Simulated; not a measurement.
**SnTeS monolayer, Janus: phonon inputs changed**

Aim: a phonon run on SnTeS monolayer, Janus at the usual settings, then tests of other inputs against it.

Method: DFT LDA, scalar-relativistic, plane waves, PAW.

## Step 1: The starting structure

The cell holds 3 atoms: 1 Sn, 1 S and 1 Te. Cell: a = 3.789 Å, b = 3.789 Å, c = 30.000 Å, α = 90.0°, β = 90.0°, γ = 120.0°. Vacuum lies along c.

## Step 2: Zone-centre response

The cell comes from relaxations at this level that are not shown. The zone centre comes first: it holds the modes that light can see, as far as symmetry allows. No field response is asked, since the mesh shows no gap.

input.yaml

```yaml
crystal:
  lattice:
    - [3.7894017618, 0.0, 0.0]
    - [-1.8947008809, 3.2817181909, 0.0]
    - [0.0, 0.0, 30.0]
  atoms:
    - { symbol: Sn, position: [0.0, 0.0, 0.3375562753] }
    - { symbol: S, position: [0.3333333333, 0.6666666667, 0.3844852149] }
    - { symbol: Te, position: [0.6666666667, 0.3333333333, 0.2746251765] }
  periodic: [true, true, false]
kpoints:
  mp_grid: { grid: [12, 12, 1] }
hamiltonian:
  xc: lda
scf:
  occupations: { method: methfessel_paxton, width: 0.15 }
output:
  eigenvalues: true
phonons:
  method: dfpt
```

On the command line:

```console
dft run input.yaml --threads 8 --pin off --max-ram 14336MiB --backend cpu --events-out ev --progress --plain --runs-dir out
```

Numbers of over 12 decimals in the logs are rounded to 6 here.

What it wrote:

```text
Engine: dft, aarch64-unknown-linux-gnu
Pseudopotentials: kind: paw
Pseudopotential: Sn, paw, valence charge 14, recommended cutoff 420 eV (normal), Sn.paw
Pseudopotential: S, paw, valence charge 6, recommended cutoff 420 eV (normal), S.paw
Pseudopotential: Te, paw, valence charge 16, recommended cutoff 420 eV (normal), Te.paw
Functional definition: SPW92
  exchange = slater_x
  correlation = pw_c
Crystal: 3 atoms, lattice volume = 373.072 Å³
Basis set: ecut = 420 eV, 7301 PW (Γ), exchange–correlation on 54×54×432 points (8 copies of the dense FFT grid, shifted against one another)
Bands: 22, of which v1, the nominal top of the filled ones, is band 18 counted from 1 (17 counted from 0)
Symmetry: 6 space group operations
k-points: 43 of 144 (irreducible under 2 space group operations, time reversal used)
Non-local potential: Sn, projectors of the file, l = 0: 2, l = 1: 2, l = 2: 2, l = 3: 2
Non-local potential: S, projectors of the file, l = 0: 2, l = 1: 2, l = 2: 2
Non-local potential: Te, projectors of the file, l = 0: 2, l = 1: 2, l = 2: 2, l = 3: 2
PAW form: soft (Blöchl's): semilocal exchange-correlation on the pseudo side does not see the compensation charge
PAW frozen core: Sn, regenerated for the run's functional, and the local potential with it (the file was generated under x = pbe(κ = 0.804, μ = 0.219515), c = pbe(β = 0.066725))
PAW frozen core: S, regenerated for the run's functional, and the local potential with it (the file was generated under x = pbe(κ = 0.804, μ = 0.219515), c = pbe(β = 0.066725))
PAW frozen core: Te, regenerated for the run's functional, and the local potential with it (the file was generated under x = pbe(κ = 0.804, μ = 0.219515), c = pbe(β = 0.066725))
PAW one-centre angular grid: Sn, 590 points (default); XC on 64 Gauss nodes
PAW one-centre angular grid: S, 110 points (default); XC on 64 Gauss nodes
PAW one-centre angular grid: Te, 590 points (default); XC on 64 Gauss nodes
Initial density: superposition of atomic densities (neutral atoms: chi_scale 0, normalization atom), corrected by the library's trained network
Initial wavefunctions: pseudopotential atomic-orbital guess
Functional: x = slater, c = lda
SCF iter   1: F=—  HF=-13576.595324 eV  |F-HF|=—  |Δ(HF+E_count)|=         —  Δρ=4.18e-3  dr2=3.47e-1  ethr=1.77e-3  ⟨swp⟩=15.3  Hψ=7981  notcnv=0
preconditioner: auto → LDOS  [insulator: Δε(μ)=0.172 eV  Ē_g=8.789 eV  σ=0.150 eV  W_gap=0.79  n_scr=16 (ndim 8)  ℏωp=7.7 eV  f_vac=0.757  D(μ)=0.92/eV (n_scr^D=6)  ε∞_Penn≈1.8  β→1.0]
SCF iter   2: F=—  HF=-13576.577499 eV  |F-HF|=—  |Δ(HF+E_count)|=   1.78e-2  S|Δr|=    0.00e0  Δρ=2.23e-3  dr2=1.72e-1  ethr=9.64e-4  ⟨swp⟩=3.3  Hψ=1622  notcnv=0
SCF iter   3: F=—  HF=-13576.561775 eV  |F-HF|=—  |Δ(HF+E_count)|=   1.57e-2  S|Δr|=    0.00e0  Δρ=3.86e-4  dr2=1.50e-3  ethr=4.79e-4  ⟨swp⟩=2.2  Hψ=1216  notcnv=0
SCF iter   4: F=—  HF=-13576.561370 eV  |F-HF|=—  |Δ(HF+E_count)|=   4.04e-4  S|Δr|=    0.00e0  Δρ=1.16e-4  dr2=5.20e-5  ethr=4.16e-6  ⟨swp⟩=3.2  Hψ=1763  notcnv=0
SCF iter   5: F=—  HF=-13576.561374 eV  |F-HF|=—  |Δ(HF+E_count)|=   4.08e-6  S|Δr|=    0.00e0  Δρ=2.96e-5  dr2=7.90e-6  ethr=1.45e-7  ⟨swp⟩=3.4  Hψ=2183  notcnv=0
SCF iter   6: F=—  HF=-13576.561373 eV  |F-HF|=—  |Δ(HF+E_count)|=   1.48e-6  S|Δr|=    0.00e0  Δρ=1.12e-5  dr2=6.78e-7  ethr=2.20e-8  ⟨swp⟩=2.8  Hψ=1955  notcnv=0
SCF iter   7: F=—  HF=-13576.561418 eV  |F-HF|=—  |Δ(HF+E_count)|=   4.54e-5  S|Δr|=    0.00e0  Δρ=2.85e-6  dr2=3.01e-8  ethr=1.88e-9  ⟨swp⟩=3.0  Hψ=1966  notcnv=0
SCF iter   8: F=—  HF=-13576.561418 eV  |F-HF|=—  |Δ(HF+E_count)|=   6.73e-8  S|Δr|=    0.00e0  Δρ=8.02e-7  dr2=2.29e-9  ethr=8.35e-11  ⟨swp⟩=3.3  Hψ=2139  notcnv=0
SCF iter   9: F=—  HF=-13576.561418 eV  |F-HF|=—  |Δ(HF+E_count)|=   1.54e-8  S|Δr|=    0.00e0  Δρ=2.01e-7  dr2=2.96e-10  ethr=6.37e-12  ⟨swp⟩=3.4  Hψ=2192  notcnv=0
SCF iter  10: F=—  HF=-13576.561418 eV  |F-HF|=—  |Δ(HF+E_count)|=   1.71e-9  S|Δr|=    0.00e0  Δρ=4.35e-8  dr2=1.02e-11  ethr=1.00e-12  ⟨swp⟩=3.1  Hψ=1973  notcnv=0
SCF iter  11: F=-13576.561418 eV  HF=-13576.561418 eV  |F-HF|=2.18e-11  |Δ(HF+E_count)|=  2.82e-10  S|Δr|=    0.00e0  Δρ=1.41e-8  dr2=1.41e-12  ethr=1.00e-12  ⟨swp⟩=13.7  Hψ=6797  notcnv=0
SCF 1 converged in 11 iterations: F = -13576.561418 eV  dr2 = 1.41e-12
  greatest PAW one-centre occupation: 0.999 electrons in one spin orbital (limit 2), on the Te atom at site 2 (counted from 0), in its partial waves of l = 2
DFPT response loops at Γ: preconditioner auto → none (partly filled bands, converged f_vac=0.757); β = 0.50; Broyden in place of MSR1
SCF converged after 11 iterations
Stability not checked: this state was not tested for a lower state beside it, because cold or Methfessel-Paxton smearing, or corrected tetrahedra, fill the levels in a way that the test cannot read (fill_not_monotonic; see scf.lower_state_search)
Free energy (F): -13576.561418 eV
Harris-Foulkes:  -13576.561418 eV  (|F-HF|=2.18e-11)
Internal energy: -13576.558467 eV  (E = F + TS)
E sigma→0 (E₀):  -13576.560680 eV
Entropy (-TS):   -0.002951 eV (-0.984 meV/atom)
Fermi energy:    -5.280249 eV
--- Per-component energies (eV) ---
  E_band       = -862.168903
  E_kinetic    = 477.394581
  E_local      = -58337.363697  (includes V_loc(G=0)·N_el)
  E_nonlocal   = -301.760072
  E_hartree    = 29169.124622
  E_xc         = -597.826698
  E_vxc        = -289.845441  (∫ρ·V_xc dr)
  E_paw        = -9077.356797  (= ΣΔE_a)
  E_vpaw       = -748.843297  (= ΣTr[D̂ρ^β])
  E_aug_tail   = -0.000184  (compensation charges beyond the density's cutoff)
  E_ewald      = 25089.973021
  E_core_change = 1.256757  (= ΣΔE_core)
  E_smearing   = -0.002951  (= −TS)
  E_closure    = -0.000000  (closes the sum)
  Σ components = -13576.561418   (vs F -13576.561418, Δ=0.00e0)
--- Band table (eV; the first three rows and the last of 43) ---
  k-point 0: bands = [... 14 lower, -7.2239, -7.2239, -4.9473, -4.9473, -4.7713, -2.2771, -1.5945, -1.5945]
  k-point 1: bands = [... 14 lower, -7.4573, -7.3354, -5.6386, -5.0451, -4.3762, -2.0600 (-2.0600°), -1.6122, -1.4253]
  k-point 2: bands = [... 14 lower, -7.6153, -7.3775, -6.7572, -5.2808, -4.0500, -2.3227, -1.0491, -1.0236]
  k-point 42: bands = [... 14 lower, -9.5338, -8.5837, -7.4725, -6.6372, -4.4602, -1.7419, -0.9408, -0.4065]
  ° read free of the cell's end (the report's vacuum.weakly_bound_levels)
--- Phonons (Γ-DFPT): 6 representative perturbations + reference, on 43 of 144 k-points (Σ response iterations 27) ---
  k mesh reduced under 2 symmetry operations, with k and −k counted as one. Each operation leaves every solved perturbation unchanged. A smaller set is not used because it would not reduce the number of displacements times k-points to solve
  ASR residual: 6.251e-5 → 0.000e0 eV/Å²; symmetrization residual: 1.708e-5 eV/Å²
  ASR residual per site (eV/Å²): 6.25e-5 2.03e-5 1.81e-5
  Γ frequencies (cm⁻¹): 0.00 0.00 0.00 86.65 86.65 138.78 179.18 179.18 300.24
  non-analytic LO–TO correction: not included (Born effective charges unavailable; polar crystals: no LO–TO splitting at Γ)
```

The job ended after 43 s (8 threads of Arm Neoverse V2, shared host; peak memory 1.8 GiB).

In the SCF lines HF is the Harris–Foulkes energy and dr2 the Hartree energy of the density residual, in eV; the loop may stop once dr2 is under the threshold and the program's other checks hold. Hψ counts applications of the Hamiltonian.

This step gave:

| Quantity | Value |
| --- | --- |
| gap on the k-mesh | 0 eV |
| sum-rule residual before enforcement | 6.25e-5 eV/Å² |
| point group | 3m |
| area per atom | 4.145 Å² |
| highest optical mode at the zone centre (no LO-TO term) | 300.2 cm⁻¹ |
| lowest optical zone-centre mode | 86.65 cm⁻¹ |

Patterns of degenerate modes are one choice out of their space. The modes at Γ (shares of kinetic energy by element, %):

| mode | frequency (cm⁻¹) | symmetry | Sn % | S % | Te % |
| --- | --- | --- | --- | --- | --- |
| 1 | 0.0 | acoustic | 43 | 12 | 46 |
| 2 | 0.0 | acoustic | 43 | 12 | 46 |
| 3 | 0.0 | acoustic | 43 | 12 | 46 |
| 4 | 86.7 | E | 37 | 9 | 54 |
| 5 | 86.7 | E | 37 | 9 | 54 |
| 6 | 138.8 | A1 | 37 | 9 | 54 |
| 7 | 179.2 | E | 20 | 80 | 0 |
| 8 | 179.2 | E | 20 | 80 | 0 |
| 9 | 300.2 | A1 | 21 | 79 | 0 |

Displacements in mode 5 (86.7 cm⁻¹), the largest set to 1:
```
Sn1 -0.86  0.00  0.00
S2  -0.81  0.00  0.00
Te3  1.00  0.00  0.00
```

Displacements in mode 9 (300.2 cm⁻¹), the largest set to 1:
```
Sn1  0.00  0.00 -0.27
S2   0.00  0.00  1.00
Te3  0.00  0.00  0.00
```

Before it was imposed, the acoustic sum rule was missed by 6.3e-5 eV/Å². Small misses are needed for a sound result but don't prove that mesh and cutoff are converged. The lowest optical mode is real, 86.7 cm⁻¹.

## Step 3: The dispersion

Stability and thermal properties need the whole zone. Linear response on a 3×3×1 q mesh gives force constants as far as a supercell of that size would.

input.yaml: that of step 2 with these lines changed.

```diff
@@ -20 +20,10 @@
   method: dfpt
+  qmesh: [3, 3, 1]
+  temperatures: { t_max: 1000, t_step: 50 }
+  qpath:
+    path:
+      - [0.0, 0.0, 0.0]
+      - [0.5, 0.0, 0.0]
+      - [0.33333333, 0.33333333, 0.0]
+      - [0.0, 0.0, 0.0]
+    npoints: 10
```

What it wrote:

```text
[...]
Crystal: 3 atoms, lattice volume = 373.072 Å³
Basis set: ecut = 420 eV, 7301 PW (Γ), exchange–correlation on 54×54×432 points (8 copies of the dense FFT grid, shifted against one another)
Bands: 22, of which v1, the nominal top of the filled ones, is band 18 counted from 1 (17 counted from 0)
Symmetry: 6 space group operations
k-points: 19 of 144 (time reversal used)
[...]
SCF iter   1: F=—  HF=-13576.595720 eV  |F-HF|=—  |Δ(HF+E_count)|=         —  Δρ=4.19e-3  dr2=3.51e-1  ethr=1.77e-3  ⟨swp⟩=15.1  Hψ=3495  notcnv=0
[...]
SCF iter  11: F=-13576.561418 eV  HF=-13576.561418 eV  |F-HF|=1.82e-11  |Δ(HF+E_count)|=  9.50e-10  S|Δr|=    0.00e0  Δρ=2.40e-8  dr2=2.51e-12  ethr=1.00e-12  ⟨swp⟩=13.3  Hψ=2976  notcnv=0
SCF 1 converged in 11 iterations: F = -13576.561418 eV  dr2 = 2.51e-12
[...]
phonons: the bands overlap, so this run is a metal and interpolates without the dipole-dipole term. If the crystal is really an insulator or semiconductor, its LO-TO splitting is missing
NSCF: frozen V_eff on 19 k-points
[...]
DFPT response loops at q = (0, 0, 0) (fractional): preconditioner auto → none (partly filled bands, converged f_vac=0.757); β = 0.50; Broyden in place of MSR1
[...]
SCF converged after 11 iterations
[...]
Free energy (F): -13576.561418 eV
[...]
Internal energy: -13576.558467 eV  (E = F + TS)
E sigma→0 (E₀):  -13576.560680 eV
Entropy (-TS):   -0.002951 eV (-0.984 meV/atom)
Fermi energy:    -5.280249 eV
[...]
--- Band table (eV; the first three rows and the last of 19) ---
  k-point 0: bands = [... 14 lower, -7.2239, -7.2239, -4.9473, -4.9473, -4.7713, -2.2771, -1.5945, -1.5945]
  k-point 1: bands = [... 14 lower, -7.4573, -7.3354, -5.6386, -5.0451, -4.3762, -2.0600 (-2.0600°), -1.6122, -1.4253]
  k-point 2: bands = [... 14 lower, -7.6153, -7.3775, -6.7572, -5.2808, -4.0500, -2.3227, -1.0491, -1.0236]
  k-point 18: bands = [... 14 lower, -9.5878, -9.5274, -7.3046, -6.7897, -4.7258, -1.5560, -0.9757, -0.2277]
  ° read free of the cell's end (the report's vacuum.weakly_bound_levels)
--- Phonons (Γ-DFPT): 6 representative perturbations + reference (Σ response iterations 26) ---
  ASR residual: 1.101e-4 → 0.000e0 eV/Å²; symmetrization residual: 1.855e-5 eV/Å²
  ASR residual per site (eV/Å²): 1.10e-4 2.11e-5 3.82e-5
  Γ frequencies (cm⁻¹): 0.00 0.00 0.00 86.65 86.65 138.78 179.18 179.18 300.24
--- Phonons (arbitrary-q DFPT): 3 irreducible q on the 3×3×1 mesh ---
  q = [0.0000, 0.0000, 0.0000] (star 1, of the zone-centre solve; hermiticity 3.30e-6, symmetrization 2.39e-11): -0.00 0.00 0.00 86.65 86.65 138.78 179.18 179.18 300.24
  q = [0.0000, 0.3333, 0.0000] (star 6, 9 solved perturbations on 78 of 144 k-point pairs; hermiticity 3.14e-6, symmetrization 2.80e-10): 34.76 46.90 89.35 105.30 130.89 138.54 180.22 196.89 268.46
  q = [0.3333, 0.3333, 0.0000] (star 2, 6 solved perturbations in 327 linear systems a pass and spin channel, the states on 78 of 144 k-point pairs; hermiticity 2.90e-6, symmetrization 8.65e-7): 39.62 87.32 98.55 124.36 133.09 142.20 194.93 224.79 254.09
  sum rule: each row above includes the acoustic sum rule's correction from the zone centre's row sums; it moved no ω² by more than (0.50 cm⁻¹)²
  mesh force constants: q→R imaginary residual 0.00e0; ASR residual 1.101e-4 → 0.000e0 eV/Å²; symmetrization residual 1.776e-15 eV/Å²
  interpolated dispersion: 31 rows × 9 modes
  density of states and harmonic sums: on the 21×21×1 q-mesh, interpolated from the force constants of a 3×3×1 supercell (no non-analytic term)
  largest difference from the sums on the solved wave vectors: F 2.29e-2 eV, S 2.99e-5 and C_V 7.03e-6 eV/K
  zero-point energy: 0.074033 eV/cell   skipped modes (ω ≤ 0): 16, of them read as no rigid motion or as one in doubt: 13 (2.449e-1 modes/cell left out, lowest -24.13 cm⁻¹)   left out of the sums: 2.80e-2 of the cell's modes: C_V's classical limit lies that fraction below 3 k_B per atom; for a crystal, a wire or a layer, F and S can be off by more, and a phonons.interpolated_qmesh denser along its periods is the remedy for the sampling
```

Wall time 2.5 min (8 threads); peak memory 2.1 GiB; 19 min of CPU time.

Numbers from this step:

```yaml
sum_rule_residual_before_enforcement: 1.10e-4 eV/Å²
lowest_frequency_on_the_path: -23.89 cm⁻¹
highest_frequency_on_the_path_or_at_a_solved_wavevector: 300.2 cm⁻¹
lowest_mode_on_the_q_mesh_acoustic_modes_at_gamma_apart: 34.76 cm⁻¹
```

Frequencies (cm⁻¹) solved at each irreducible wavevector; negative means imaginary. Frequencies by wavevector, by row:

| q in reciprocal lattice units | star | mode 1 | mode 2 | mode 3 | mode 4 | mode 5 | mode 6 | mode 7 | mode 8 | mode 9 |
| --- | --- | --- | --- | --- | --- | --- | --- | --- | --- | --- |
| 0 0 0 | 1 | 0 | 0 | 0 | 86.7 | 86.7 | 138.8 | 179.2 | 179.2 | 300.2 |
| 0 0.3333 0 | 6 | 34.8 | 46.9 | 89.3 | 105.3 | 130.9 | 138.5 | 180.2 | 196.9 | 268.5 |
| 0.3333 0.3333 0 | 2 | 39.6 | 87.3 | 98.5 | 124.4 | 133.1 | 142.2 | 194.9 | 224.8 | 254.1 |

Symmetry leaves 3 wavevectors to solve. The lowest mode among them, the acoustic zeros apart, lies at q = (0, 0.333, 0) and is real, 34.8 cm⁻¹. Between them the interpolated path dips to 24i cm⁻¹.

## Step 4: Test: finite displacements in a 5×5×3 supercell

The change under test: finite displacements in a 5×5×3 supercell. Against the base run the input also has a cap on SCF iterations.

input.yaml: that of step 3 with these lines changed.

```diff
@@ -16,2 +16,3 @@
   occupations: { method: methfessel_paxton, width: 0.15 }
+  max_iter: 80
 output:
@@ -19,4 +20,4 @@
 phonons:
-  method: dfpt
-  qmesh: [3, 3, 1]
+  method: fd
+  supercell: [5, 5, 3]
   temperatures: { t_max: 1000, t_step: 50 }
```

What it wrote:

```text
Error: 2 input errors — fix all and re-run
  1. invalid value for `phonons.supercell`: axis 0: the count 5 must divide kpoints.mp_grid.grid dimension 12 — the displaced supercells solve the k-mesh folded onto them, whose points must be the deck's own; the next dimension that the batch's repeats divide is 15
  2. invalid value for `phonons.supercell`: axis 1: the count 5 must divide kpoints.mp_grid.grid dimension 12 — the displaced supercells solve the k-mesh folded onto them, whose points must be the deck's own; the next dimension that the batch's repeats divide is 15
```

Wall time 0.01 s (8 threads); peak memory 0.08 GiB.

The program refused the input before any cycle.

The program's message: “Error: 2 input errors — fix all and re-run
  1. invalid value for `phonons.supercell`: axis 0: the count 5 must divide kpoints.mp_grid.grid dimension 12 — the displaced supercells solve the k-mesh fol …”

The fault put into the input: a supercell that doesn't divide the k mesh.

(Continued in part 2 of 2.)

[Logs are printed without paths, hosts, clocks, repeated set-up lines and the standing remarks that a program may print on its own settings, such as how far it seeks lower states.]

[Hosts, paths, dates, database ids (printed as entryN), source tags and the programs' standing remarks are cut or masked in the printed files.]
